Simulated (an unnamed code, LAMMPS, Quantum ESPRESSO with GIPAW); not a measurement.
# Si3Al4Sr2K4O16: from melt to NMR spectrum, part 2 of 3

LAMMPS, the unnamed code and Quantum ESPRESSO with GIPAW; PBE.

So far: A classical quench; Relaxation by DFT.

### Step 3. Electric field gradients

Quadrupolar couplings follow from the ground-state density, with its shape near the nuclei restored by PAW, so they come from a single point.

This step: DFT, PBE, plane waves, PAW, scalar-relativistic, field gradients; PAW set soft_1, on the relaxed atoms.

input.yaml

```yaml
crystal:
  lattice:
    - [8.07633775, 0.206262, -0.02418015]
    - [0.206262, 7.48009682, -0.13351938]
    - [-0.02418015, -0.13351938, 7.75427254]
  atoms:
    - { symbol: Si, position: [0.24748579, 0.70875179, 0.06176309] }
    - { symbol: Si, position: [0.51161948, 0.00944136, 0.0680027] }
[... 21 atom lines left out ...]
    - { symbol: O, position: [0.33290701, 0.90353337, 0.0814123] }
    - { symbol: O, position: [-0.02159924, 0.39279562, 0.42787369] }
    - { symbol: O, position: [0.89102815, 0.91603841, 0.80256506] }
    - { symbol: O, position: [0.20530582, 0.00613484, 0.71880665] }
    - { symbol: O, position: [0.06725504, 0.73788001, 0.54958566] }
    - { symbol: O, position: [0.46579578, 0.19750667, 0.17811204] }
  symmetry: { detect: false }
kpoints:
  mp_grid: { grid: [2, 2, 2] }
scf:
  occupations: { method: fixed }
hamiltonian:
  xc: pbe
  pseudopotentials: { kind: paw, frozen_core: stored, paw: { folder: soft_1 } }
output:
  forces: true
  stress: true
  efg:
    quadrupole_moments_barn: { Al: 0.1466, Sr: 0.305, K: 0.0603, O: -0.02558 }
  write_density: true
  write_potential: true
  elf: true
  volumetric_format: npy
```

Command:

```
$ dft run input.yaml --threads 4 --pin off --max-ram 14336MiB --backend cpu --events-out ev --progress --plain --runs-dir out
```

The log of the run:

```text
[... set-up, SCF cycles and energies left out ...]
--- PAW observables at the nuclei: V_zz in 10²¹ V/m², potentials from the cell's mean, atoms counted from 1 ---
  atom   1  Si V_zz =    +1.836886   η = 0.8823   by run symmetry: not_imposed
            electrostatic potential = -1355.201249 V   contact ρ = none
  atom   2  Si V_zz =    +2.220606   η = 0.6671   by run symmetry: not_imposed
            electrostatic potential = -1355.750702 V   contact ρ = none
  atom   3  Si V_zz =    +4.106749   η = 0.8596   by run symmetry: not_imposed
            electrostatic potential = -1356.392097 V   contact ρ = none
  atom   4  Al V_zz =    -2.192662   η = 0.4851   by run symmetry: not_imposed   C_q = -7.7725 MHz
            electrostatic potential = -1227.199104 V   contact ρ = none
  atom   5  Al V_zz =    +2.039984   η = 0.6960   by run symmetry: not_imposed   C_q = +7.2313 MHz
            electrostatic potential = -1227.353160 V   contact ρ = none
  atom   6  Al V_zz =    -3.309164   η = 0.6482   by run symmetry: not_imposed   C_q = -11.7302 MHz
            electrostatic potential = -1227.921963 V   contact ρ = none
  atom   7  Al V_zz =    +1.774491   η = 0.9399   by run symmetry: not_imposed   C_q = +6.2902 MHz
            electrostatic potential = -1227.106026 V   contact ρ = none
  atom   8  Sr V_zz =   +11.349547   η = 0.5977   by run symmetry: not_imposed   C_q = +83.7014 MHz
            electrostatic potential = -5506.086877 V   contact ρ = none
  atom   9  Sr V_zz =    +9.890115   η = 0.7633   by run symmetry: not_imposed   C_q = +72.9383 MHz
            electrostatic potential = -5506.165935 V   contact ρ = none
  atom  10  K  V_zz =    -4.392293   η = 0.8950   by run symmetry: not_imposed   C_q = -6.4042 MHz
            electrostatic potential = -2064.972791 V   contact ρ = none
  atom  11  K  V_zz =    -4.528065   η = 0.9088   by run symmetry: not_imposed   C_q = -6.6021 MHz
            electrostatic potential = -2064.943199 V   contact ρ = none
  atom  12  K  V_zz =    -4.622384   η = 0.9668   by run symmetry: not_imposed   C_q = -6.7397 MHz
            electrostatic potential = -2064.863232 V   contact ρ = none
  atom  13  K  V_zz =    +3.982789   η = 0.6610   by run symmetry: not_imposed   C_q = +5.8071 MHz
            electrostatic potential = -2064.689271 V   contact ρ = none
  atom  14  O  V_zz =    +6.749178   η = 0.3752   by run symmetry: not_imposed   C_q = -4.1745 MHz
            electrostatic potential = -620.368587 V   contact ρ = none
  atom  15  O  V_zz =    +7.887728   η = 0.4134   by run symmetry: not_imposed   C_q = -4.8787 MHz
            electrostatic potential = -619.431981 V   contact ρ = none
  atom  16  O  V_zz =    -3.549265   η = 0.9319   by run symmetry: not_imposed   C_q = +2.1953 MHz
            electrostatic potential = -620.816208 V   contact ρ = none
  atom  17  O  V_zz =    +6.212492   η = 0.4602   by run symmetry: not_imposed   C_q = -3.8426 MHz
            electrostatic potential = -619.803685 V   contact ρ = none
  atom  18  O  V_zz =    +4.846813   η = 0.4480   by run symmetry: not_imposed   C_q = -2.9979 MHz
            electrostatic potential = -620.783629 V   contact ρ = none
  atom  19  O  V_zz =    +3.297758   η = 0.3286   by run symmetry: not_imposed   C_q = -2.0397 MHz
            electrostatic potential = -621.431550 V   contact ρ = none
  atom  20  O  V_zz =    +2.768651   η = 0.2959   by run symmetry: not_imposed   C_q = -1.7125 MHz
            electrostatic potential = -622.029951 V   contact ρ = none
  atom  21  O  V_zz =    +3.638153   η = 0.3914   by run symmetry: not_imposed   C_q = -2.2503 MHz
            electrostatic potential = -620.790977 V   contact ρ = none
  atom  22  O  V_zz =    +3.894057   η = 0.1357   by run symmetry: not_imposed   C_q = -2.4086 MHz
            electrostatic potential = -620.781526 V   contact ρ = none
  atom  23  O  V_zz =    +6.263112   η = 0.2966   by run symmetry: not_imposed   C_q = -3.8739 MHz
            electrostatic potential = -619.867822 V   contact ρ = none
  atom  24  O  V_zz =    +9.911399   η = 0.1945   by run symmetry: not_imposed   C_q = -6.1304 MHz
            electrostatic potential = -619.385641 V   contact ρ = none
  atom  25  O  V_zz =    +3.761717   η = 0.8247   by run symmetry: not_imposed   C_q = -2.3267 MHz
            electrostatic potential = -620.994534 V   contact ρ = none
  atom  26  O  V_zz =    +6.348430   η = 0.4332   by run symmetry: not_imposed   C_q = -3.9266 MHz
            electrostatic potential = -620.342452 V   contact ρ = none
  atom  27  O  V_zz =    +4.225932   η = 0.3812   by run symmetry: not_imposed   C_q = -2.6138 MHz
            electrostatic potential = -621.733962 V   contact ρ = none
  atom  28  O  V_zz =    +7.273323   η = 0.4005   by run symmetry: not_imposed   C_q = -4.4987 MHz
            electrostatic potential = -620.513280 V   contact ρ = none
  atom  29  O  V_zz =    +7.222899   η = 0.1446   by run symmetry: not_imposed   C_q = -4.4675 MHz
            electrostatic potential = -620.114773 V   contact ρ = none
--- Band table (eV; the first three rows and the last of 8) ---
[...]
```

Elapsed: 18 s, on 4 threads of Arm Neoverse V1, shared host; peak memory 1.5 GiB.

The largest coupling is 83.7 MHz, on Sr8 (Sr[6]).

### Step 4. The SCF step for GIPAW

The magnetic response is built on the occupied wave functions of its own program, converged tightly since errors pass straight into the currents.

A patched development version of Quantum ESPRESSO. The PAW files were made with ld1.x from the pslibrary 1.0.0 recipes, with GIPAW reconstruction switched on.

scf.in

```
&control
  calculation = 'scf'
  prefix = 'x'
  outdir = './tmp/'
  pseudo_dir = './'
/
&system
  ibrav = 0
  nat = 29
  ntyp = 5
  ecutwfc = 50
  ecutrho = 330
  nbnd = 88
  nosym = .true.
/
&electrons
  conv_thr = 1.0d-09
  mixing_beta = 0.7
  electron_maxstep = 100
/
ATOMIC_SPECIES
  Si 28.085 Si.pbe-n-kjpaw_psl.1.0.0-gipaw.UPF
  Al 26.982 Al.pbe-n-kjpaw_psl.1.0.0-gipaw.UPF
  Sr 87.620 Sr.pbe-spn-kjpaw_psl.1.0.0-gipaw.UPF
  K 39.098 K.pbe-spn-kjpaw_psl.1.0.0-gipaw.UPF
  O 15.999 O.pbe-n-kjpaw_psl.1.0.0-gipaw.UPF
CELL_PARAMETERS angstrom
  8.07633775 0.20626200 -0.02418015
  0.20626200 7.48009682 -0.13351938
  -0.02418015 -0.13351938 7.75427254
ATOMIC_POSITIONS crystal
  Si 0.24748579 0.70875179 0.06176309
  Si 0.51161948 0.00944136 0.06800270
  Si 0.07740262 0.85453371 0.73086068
  Al 0.76495918 0.12478086 0.80283245
  Al 0.11807603 0.56031131 0.40215546
  Al 0.77692347 0.41048337 0.52917823
  Al 0.46710432 0.42754357 0.24575399
  Sr 0.83993801 0.17109100 0.22972430
  Sr 0.80679874 0.62021436 0.97298711
  K 0.75392597 0.81861677 0.47327065
  K 0.39928925 0.14466398 0.52678470
  K 0.42741181 0.68300100 0.67972059
  K 0.18840404 0.28101232 0.91013604
  O 0.56183353 0.05279093 0.86864840
  O 0.14786027 0.69526535 0.87345601
  O 0.73932107 0.18417811 0.58204630
  O 0.39781816 0.55192435 0.06145530
  O 0.66734190 0.90035984 0.15727443
  O 0.85228229 0.27715378 0.95213974
  O 0.72217407 0.56786522 0.68802493
  O 0.32477659 0.47627334 0.41378623
  O 0.66892422 0.45364291 0.32304729
  O 0.09985164 0.67132386 0.19731096
  O 0.33290701 0.90353337 0.08141230
  O -0.02159924 0.39279562 0.42787369
  O 0.89102815 0.91603841 0.80256506
  O 0.20530582 0.00613484 0.71880665
  O 0.06725504 0.73788001 0.54958566
  O 0.46579578 0.19750667 0.17811204
K_POINTS automatic
  2 2 2 1 1 1
```

Command:

```
$ mpirun -np 4 pw.x -nk 2 -in scf.in > scf.out
```

The log of the run:

```text
bravais-lattice index     =            0
     lattice parameter (alat)  =      15.2671  a.u.
     unit-cell volume          =    3158.0353 (a.u.)^3
     number of atoms/cell      =           29
     number of atomic types    =            5
     number of electrons       =       176.00
     number of Kohn-Sham states=           88
     kinetic-energy cutoff     =      50.0000  Ry
     charge density cutoff     =     330.0000  Ry
     scf convergence threshold =      1.0E-09
     mixing beta               =       0.7000
     number of iterations used =            8  plain     mixing
     Exchange-correlation= SLA-PW-PBX-PBC
                           (   1   4   3   4   0   0   0)
[...]
Si                4.00    28.08500     Si( 1.00)
     Al                3.00    26.98200     Al( 1.00)
     Sr               10.00    87.62000     Sr( 1.00)
     K                 9.00    39.09800     K ( 1.00)
     O                 6.00    15.99900     O ( 1.00)

     No symmetry found
[...]
number of k points=     4
[...]
Dense  grid:   319663 G-vectors     FFT dimensions: (  90,  81,  90)

     Smooth grid:   150793 G-vectors     FFT dimensions: (  72,  64,  72)

     Check: negative core charge=   -0.000003

     Initial potential from superposition of free atoms

     starting charge     175.8987, renormalised to     176.0000
     Starting wfcs are  140 randomized atomic wfcs

     Self-consistent Calculation

     iteration #  1     ecut=    50.00 Ry     beta= 0.70
     Davidson diagonalization with overlap
     ethr =  1.00E-02,  avg # of iterations =  1.5

     total energy              =   -1934.50919657 Ry
     estimated scf accuracy    <       9.69083540 Ry

     iteration #  2     ecut=    50.00 Ry     beta= 0.70
     Davidson diagonalization with overlap
     ethr =  5.51E-03,  avg # of iterations =  6.0

     total energy              =   -1938.86336782 Ry
     estimated scf accuracy    <      11.32084259 Ry

     iteration #  3     ecut=    50.00 Ry     beta= 0.70
     Davidson diagonalization with overlap
     ethr =  5.51E-03,  avg # of iterations =  2.0

     total energy              =   -1938.24833491 Ry
     estimated scf accuracy    <       2.57088494 Ry

     iteration #  4     ecut=    50.00 Ry     beta= 0.70
     Davidson diagonalization with overlap
     ethr =  1.46E-03,  avg # of iterations =  7.0

     total energy              =   -1940.56957635 Ry
     estimated scf accuracy    <       2.76725574 Ry

     iteration #  5     ecut=    50.00 Ry     beta= 0.70
     Davidson diagonalization with overlap
     ethr =  1.46E-03,  avg # of iterations =  1.2

     total energy              =   -1940.02653527 Ry
     estimated scf accuracy    <       1.12956771 Ry

     iteration #  6     ecut=    50.00 Ry     beta= 0.70
     Davidson diagonalization with overlap
     ethr =  6.42E-04,  avg # of iterations =  6.0

     total energy              =   -1940.55732400 Ry
     estimated scf accuracy    <       0.59812499 Ry

[...]
total energy              =   -1940.67884803 Ry
[...]
iteration # 33     ecut=    50.00 Ry     beta= 0.70
     Davidson diagonalization with overlap
     ethr =  3.28E-12,  avg # of iterations =  5.0

     total energy              =   -1940.67884803 Ry
     estimated scf accuracy    <          6.7E-09 Ry

     iteration # 34     ecut=    50.00 Ry     beta= 0.70
     Davidson diagonalization with overlap
     ethr =  3.28E-12,  avg # of iterations =  1.5

     total energy              =   -1940.67884803 Ry
     estimated scf accuracy    <          4.2E-09 Ry

     iteration # 35     ecut=    50.00 Ry     beta= 0.70
     Davidson diagonalization with overlap
     ethr =  2.40E-12,  avg # of iterations =  3.8

     End of self-consistent calculation
     [one-electron energies left out]

!    total energy              =   -1940.67884803 Ry
     total all-electron energy =    -23629.511062 Ry
     estimated scf accuracy    <          4.3E-10 Ry

     The total energy is the sum of the following terms:
     one-electron contribution =    -394.11975369 Ry
     hartree contribution      =     291.40145202 Ry
     xc contribution           =    -232.91771638 Ry
     ewald contribution        =    -601.36539022 Ry
     one-center paw contrib.   =   -1003.67743977 Ry

     convergence has been achieved in  35 iterations
[...]
JOB DONE.
```

### Step 5. Magnetic response

A weak, long-wave magnetic field induces currents, and the field that they make at each nucleus is its shielding.

nmr.in

```
&inputgipaw
  job = 'nmr'
  prefix = 'x'
  tmp_dir = './tmp/'
  restart_mode = 'from_scratch'
  verbosity = 'low'
  q_gipaw = 0.01
  spline_ps = .true.
  conv_threshold = 1.0d-12
  use_nmr_macroscopic_shape = .false.
  pawproj(1) = .true.
  pawproj(2) = .true.
  pawproj(3) = .true.
  pawproj(4) = .true.
  pawproj(5) = .true.
/
```

Command:

```
$ mpirun -np 4 gipaw.x -in nmr.in > nmr.out
```

The log of the run:

```text
[banner, memory and clock lines left out]
[a note of our patched build left out]

     Parallelizing q-star over 1 images

     IMPORTANT: XC functional enforced from input :
     Exchange-correlation= PBE
                           (   1   4   3   4   0   0   0)
     Any further DFT definition will be discarded
     Please, verify this is what you really want

     Check: negative core charge=   -0.000003
[...]
projs nearly linearly dependent: l=0  n1,n2= 1, 2  s=  0.99266918
[...]
projs nearly linearly dependent: l=0  n1,n2= 1, 2  s=  0.99585241
[...]
alpha_pv=     66.1196 eV

     spline_ps is .false., expect some extrapolation errors

     q-space interpolation up to    60.00 Rydberg

     GIPAW job: nmr
     NMR macroscopic correction: no
[...]
Computing the magnetic susceptibility     isolve=0    ethr=  0.1000E-11
     Starting from scratch
     k-point #    1 of     4      pool #  1
[...]
End of magnetic susceptibility calculation

     f-sum rule (1st term):
          -174.3502          0.0023          0.0103
             0.0025       -174.3374         -0.0016
             0.0105         -0.0013       -174.3127

     f-sum rule (2nd term):
            -3.1959         -0.0005         -0.0105
            -0.0007         -3.2053          0.0002
            -0.0103         -0.0001         -3.2087

     f-sum rule (should be  -177.5642):
          -177.5461          0.0018         -0.0002
             0.0017       -177.5427         -0.0014
             0.0002         -0.0014       -177.5214

[... susceptibilities left out ...]
     Contributions to the NMR chemical shifts: -------------------------------

     Macroscopic shape contribution in ppm:                    0.00
             0.0000          0.0000          0.0000
             0.0000          0.0000          0.0000
             0.0000          0.0000          0.0000

     Core contribution in ppm:

     Atom  1  Si  pos: (  0.265314  0.661509  0.046826)  core sigma:         837.79
     Atom  2  Si  pos: (  0.511488  0.020680  0.063582)  core sigma:         837.79
     Atom  3  Si  pos: (  0.097006  0.781083  0.687130)  core sigma:         837.79
     Atom  4  Al  pos: (  0.765489  0.121792  0.766211)  core sigma:         766.76
     Atom  5  Al  pos: (  0.131138  0.515143  0.376377)  core sigma:         766.76
     Atom  6  Al  pos: (  0.785563  0.391143  0.498799)  core sigma:         766.76
     Atom  7  Al  pos: (  0.477130  0.403713  0.227412)  core sigma:         766.76
     Atom  8  Sr  pos: (  0.843341  0.176055  0.215149)  core sigma:        3441.03
     Atom  9  Sr  pos: (  0.819454  0.578755  0.921213)  core sigma:        3441.03
     Atom 10  K   pos: (  0.773160  0.769358  0.438462)  core sigma:        1193.41
     Atom 11  K   pos: (  0.401274  0.135428  0.502025)  core sigma:        1193.41
     Atom 12  K   pos: (  0.442674  0.632048  0.639832)  core sigma:        1193.41
     Atom 13  K   pos: (  0.192792  0.249949  0.868345)  core sigma:        1193.41
     Atom 14  O   pos: (  0.560396  0.048866  0.831179)  core sigma:         271.07
     Atom 15  O   pos: (  0.162948  0.633064  0.826415)  core sigma:         271.07
     Atom 16  O   pos: (  0.742037  0.179781  0.553394)  core sigma:         271.07
     Atom 17  O   pos: (  0.411594  0.520150  0.048673)  core sigma:         271.07
     Atom 18  O   pos: (  0.689637  0.848053  0.134075)  core sigma:         271.07
[...]
Atom 29  O   pos: (  0.470151  0.191814  0.166295)  core sigma:         271.07

     Bare contribution in ppm:

     Atom  1  Si  pos: (  0.265314  0.661509  0.046826)  bare sigma:         -27.25
[...]
Atom  2  Si  pos: (  0.511488  0.020680  0.063582)  bare sigma:         -27.35
[...]
Atom  3  Si  pos: (  0.097006  0.781083  0.687130)  bare sigma:         -26.95
[...]
Atom  5  Al  pos: (  0.131138  0.515143  0.376377)  Total sigma:         487.49
[...]
Al      5    anisotropy:     40.22    eta:    0.9522
[...]
Atom  6  Al  pos: (  0.785563  0.391143  0.498799)  Total sigma:         470.71
[...]
Al      6    anisotropy:     78.08    eta:    0.5821
[...]
Atom  7  Al  pos: (  0.477130  0.403713  0.227412)  Total sigma:         485.91
[...]
Al      7    anisotropy:     33.56    eta:    0.8999
[...]
Atom  8  Sr  pos: (  0.843341  0.176055  0.215149)  Total sigma:        2825.89
[...]
Sr      8    anisotropy:   -326.43    eta:    0.4233
[...]
Atom  9  Sr  pos: (  0.819454  0.578755  0.921213)  Total sigma:        2956.91
[...]
Sr      9    anisotropy:    203.70    eta:    0.8340
[...]
Atom 10  K   pos: (  0.773160  0.769358  0.438462)  Total sigma:        1126.35
[...]
K      10    anisotropy:     67.49    eta:    0.3782
[...]
Atom 11  K   pos: (  0.401274  0.135428  0.502025)  Total sigma:        1153.14
[...]
K      11    anisotropy:     93.37    eta:    0.4235
[...]
Atom 12  K   pos: (  0.442674  0.632048  0.639832)  Total sigma:        1135.12
[...]
K      12    anisotropy:     95.42    eta:    0.6486
[...]
Atom 13  K   pos: (  0.192792  0.249949  0.868345)  Total sigma:        1173.45
[...]
K      13    anisotropy:    -75.37    eta:    0.4212
[...]
Atom 14  O   pos: (  0.560396  0.048866  0.831179)  Total sigma:         183.35
[...]
O      14    anisotropy:     47.04    eta:    0.5430
[...]
Atom 15  O   pos: (  0.162948  0.633064  0.826415)  Total sigma:         168.45
[...]
O      15    anisotropy:     47.90    eta:    0.3150
[...]
Atom 16  O   pos: (  0.742037  0.179781  0.553394)  Total sigma:         188.39
[...]
O      16    anisotropy:    -19.66    eta:    0.8705
[...]
Atom 17  O   pos: (  0.411594  0.520150  0.048673)  Total sigma:         195.98
[...]
O      17    anisotropy:     36.37    eta:    0.2771
[...]
Atom 18  O   pos: (  0.689637  0.848053  0.134075)  Total sigma:         109.41
[...]
O      18    anisotropy:    -44.78    eta:    0.5353
[...]
Atom 19  O   pos: (  0.856227  0.262631  0.906737)  Total sigma:          39.33
[...]
O      19    anisotropy:    153.74    eta:    0.1846
[...]
Atom 20  O   pos: (  0.734374  0.532835  0.648823)  Total sigma:          62.59
[...]
O      20    anisotropy:    120.54    eta:    0.7217
[...]
Atom 21  O   pos: (  0.335590  0.442420  0.388311)  Total sigma:         192.22
[...]
O      21    anisotropy:      6.59    eta:    0.6557
[...]
Atom 22  O   pos: (  0.679318  0.431753  0.300563)  Total sigma:         167.04
[...]
O      22    anisotropy:     32.65    eta:    0.8527
[...]
Atom 23  O   pos: (  0.116367  0.620846  0.177986)  Total sigma:         189.19
[...]
O      23    anisotropy:     44.96    eta:    0.2218
[...]
Atom 24  O   pos: (  0.355621  0.843707  0.062211)  Total sigma:         184.64
[...]
O      24    anisotropy:     71.21    eta:    0.2537
[...]
Atom 25  O   pos: ( -0.012844  0.356054  0.404248)  Total sigma:         171.03
[...]
O      25    anisotropy:     98.17    eta:    0.1630
[...]
Atom 26  O   pos: (  0.911719  0.857616  0.752500)  Total sigma:         179.74
[...]
O      26    anisotropy:     41.08    eta:    0.4469
[...]
Atom 27  O   pos: (  0.203243 -0.000958  0.689198)  Total sigma:         136.39
[...]
O      27    anisotropy:     68.20    eta:    0.9917
[...]
Atom 28  O   pos: (  0.084426  0.675814  0.515099)  Total sigma:         189.38
[...]
O      28    anisotropy:     51.95    eta:    0.3709
[...]
Atom 29  O   pos: (  0.470151  0.191814  0.166295)  Total sigma:         187.00
[...]
O      29    anisotropy:     48.42    eta:    0.1754
[...]
```

This build of gipaw.x prints that it isn't audited and that its numbers are no references by themselves.

The f-sum rule, a check on cutoff and mesh, is missed by at most 0.043 electrons on its diagonal, or 0.001 an atom.

(Continued in part 3 of 3.)

[Banner, clock, file and message-heading lines were taken out of the pw.x and gipaw.x logs.]

[Logs are printed without paths, hosts, clocks, repeated set-up lines and the standing remarks that a program may print on its own settings, such as how far it seeks lower states.]

[Hosts, paths, dates, database ids (printed as entryN), source tags and the programs' standing remarks are cut or masked in the printed files.]

[Where a shifted k mesh is named, it is that of the shielding runs; field gradients and relaxations by the unnamed code can have run on the unshifted mesh.]

[This study's Quantum ESPRESSO runs used a patched development version (8.0dev).]
